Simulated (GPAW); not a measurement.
# Calculated records

```xyz
2
Lattice="3.667 0.000 0.000 -1.834 3.176 0.000 0.000 0.000 19.447" Properties=species:S:1:pos:R:3 subject="Screening of a field by honeycomb GeSe monolayer" method="GPAW, PAW setups; slab in vacuum (and 2 further levels or steps)" program="GPAW 26.7.0" settings_of_one_run="mode pw, cutoff 400 eV, PBE, k mesh (9, 9), fermi-dirac smearing, smearing width 0.05 eV, nbands 200, dipole on, probe 6.8 Å, vac 9 Å" cost="9 runs, 4.1 min in all on 1 thread of Arm Neoverse V2, shared host (the runs of this entry)" notes="The levels nearest the Fermi level on the mesh lie 2.30 eV apart, so the slab is gapped there: the smearing puts the Fermi level inside the gap, and from either face the ionisation energy is the work function plus 1.1 eV. Both are Kohn-Sham levels on the mesh, and semilocal gaps are too small, so the affinity tends to come out too large and the ionisation energy too small. The relaxation of atoms and cell ran in a fully periodic cell without the dipole layer, so the atoms of this polar layer felt a small spurious field. The layer’s cell and atoms come from the relaxation; spin-orbit coupling and temperature are left out." work_function_upper_and_lower_face_fermi_level_placed_in_the_gap_by_the_smearing="4.517 and 4.993 eV" ionisation_energy_from_the_upper_face_highest_filled_level_on_the_mesh="5.61 eV" electron_affinity_from_the_upper_face_lowest_empty_kohn_sham_level_on_the_mesh="3.31 eV" dipole_along_the_normal="0.0313 e Å" induced_dipole_per_field="0.257 e Å per V/Å" out_of_plane_polarisability_per_area_alpha_eps_0_a="3.98 Å"
Se    1.834    1.059    9.000
Ge    0.000    2.117   10.447
```

[Logs are printed without paths, hosts, clocks, repeated set-up lines and the standing remarks that a program may print on its own settings, such as how far it seeks lower states.]

[Hosts, paths, dates, database ids (printed as entryN), source tags and the programs' standing remarks are cut or masked in the printed files.]
